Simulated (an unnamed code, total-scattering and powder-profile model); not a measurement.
# What does this PDF say?

The sample is crystalline Mg2CrCu2. G(r) = 4πr[ρ(r) − ρ₀] is calculated in real space: each pair gives a Gaussian of variance (Ui + Uj)(1 − δ₂/r² + Qbroad²r²) and weight bi bj/⟨b⟩², damped by exp(−(Qdamp r)²/2) and cut at Qmax. Settings: X-ray weights (bi = Z), Uiso Cu 0.0125, Cr 0.0139, Mg 0.0144 Å², Qmax 20 Å⁻¹, Qdamp 0.06 Å⁻¹, Qbroad 0.01 Å⁻¹, δ₂ 0 Å², r up to 12.0 Å.

r in Å, G in Å⁻²: 0.90 -0.7, 1.00 -0.8, 1.10 -0.9, 1.20 -0.9, 1.30 -1.0, 1.40 -1.1, 1.50 -1.2, 1.60 -1.3, 1.70 -1.3, 1.80 -1.4, 1.90 -1.5, 2.00 -1.5, 2.10 -1.3, 2.20 -0.7, 2.30 0.3, 2.40 1.5, 2.50 2.2, 2.60 2.6, 2.70 2.7, 2.80 2.5, 2.90 1.8, 3.00 0.8, 3.10 -0.3, 3.20 -1.2, 3.30 -1.8, 3.40 -2.1, 3.50 -2.3, 3.60 -2.5, 3.70 -2.3, 3.80 -1.7, 3.90 -0.9, 4.00 -0.1, 4.10 0.8, 4.20 1.5, 4.30 1.4, 4.40 0.5, 4.50 -0.5, 4.60 -0.7, 4.70 0.1, 4.80 1.8, 4.90 3.6, 5.00 4.4, 5.10 3.3, 5.20 1.0, 5.30 -0.8, 5.40 -1.4, 5.50 -1.3, 5.60 -1.1, 5.70 -1.0, 5.80 -1.2, 5.90 -1.5, 6.00 -2.0, 6.10 -2.3, 6.20 -2.3, 6.30 -1.4, 6.40 0.3, 6.50 1.7, 6.60 2.4, 6.70 2.6, 6.80 2.2, 6.90 1.0, 7.00 -0.8, 7.10 -2.0, 7.20 -2.0, 7.30 -1.3, 7.40 -0.4, 7.50 0.5, 7.60 1.3, 7.70 1.5, 7.80 0.9, 7.90 0.0, 8.00 -1.0, 8.10 -2.0, 8.20 -2.5, 8.30 -2.3, 8.40 -1.4, 8.50 -0.1, 8.60 1.6, 8.70 3.2, 8.80 4.0, 8.90 3.8, 9.00 3.0, 9.10 1.6, 9.20 0.1, 9.30 -1.1, 9.40 -2.0, 9.50 -2.6, 9.60 -2.6, 9.70 -1.9, 9.80 -0.7, 9.90 0.3, 10.00 0.4, 10.10 -0.4, 10.20 -1.3, 10.30 -1.5, 10.40 -0.6, 10.50 0.6, 10.60 1.1, 10.70 0.6, 10.80 -0.2, 10.90 -0.2, 11.00 0.6, 11.10 1.5, 11.20 1.7, 11.30 1.3, 11.40 0.4, 11.50 -0.2, 11.60 -0.1, 11.70 0.3, 11.80 0.2

Q: Which pairs make the first peaks, at what distances and how many?

| maximum (Å) | G (Å⁻²) | heaviest pairs near it |
| --- | --- | --- |
| 2.70 | 2.7 | Cu–Cr 2.486 Å, 2 per Cu on average; Cu–Mg 2.660 to 2.813 Å, 6 per Cu on average; Cu–Cu 2.761 Å, 1 per Cu on average |
| 4.25 | 1.5 | Cu–Cu 4.135 to 4.306 Å, 6 per Cu on average; Cu–Cr 4.277 Å, 2 per Cu on average; Cr–Cr 4.135 Å, 2 per Cr on average |

Weights bi bj/⟨b⟩² an atom pair: Cu–Cu 1.87, Cu–Cr 1.55, Cu–Mg 0.77, Cr–Cr 1.28, Cr–Mg 0.64, Mg–Mg 0.32.

Further pairs under 3.3 Å, not among the heaviest above: Cu–Cu 2.363 Å, 1 per Cu; Cr–Mg 2.968 Å, 4 per Cr; Mg–Mg 2.996 Å, 1 per Mg; Cr–Mg 3.073 Å, 4 per Cr.

Some elements scatter nearly alike (Cu and Cr), so their split among the neighbours comes from the model, not from G(r).

Below the shortest distance G follows −4πρ₀r with ρ₀ = 0.0626 Å⁻³, a slope of -0.786 Å⁻³. The cut at Qmax adds ripples of period 2π/Qmax = 0.31 Å.

The structure:

Space group Immm (no. 71), a = 4.1353 Å, b = 5.1244 Å, c = 7.5440 Å.

| site | atom | x | y | z |
| --- | --- | --- | --- | --- |
| 4h | Cu | 1/2 | 0.2694 | 0 |
| 2a | Cr | 0 | 0 | 0 |
| 4j | Mg | 0 | 1/2 | 0.1986 |

The structure is made up (other elements in a known structure type) and was relaxed with DFT (PBEsol) in that symmetry; it need not be stable.

Measured cost: 4.7 min on 4 threads of Arm Neoverse N1, shared host (unnamed code, cell relaxation, PBEsol, spin-polarised, Mg2CrCu2, 5 atoms, k-mesh 9×9×9, cutoff 420 eV).

[A formula made up here can match a known compound.]
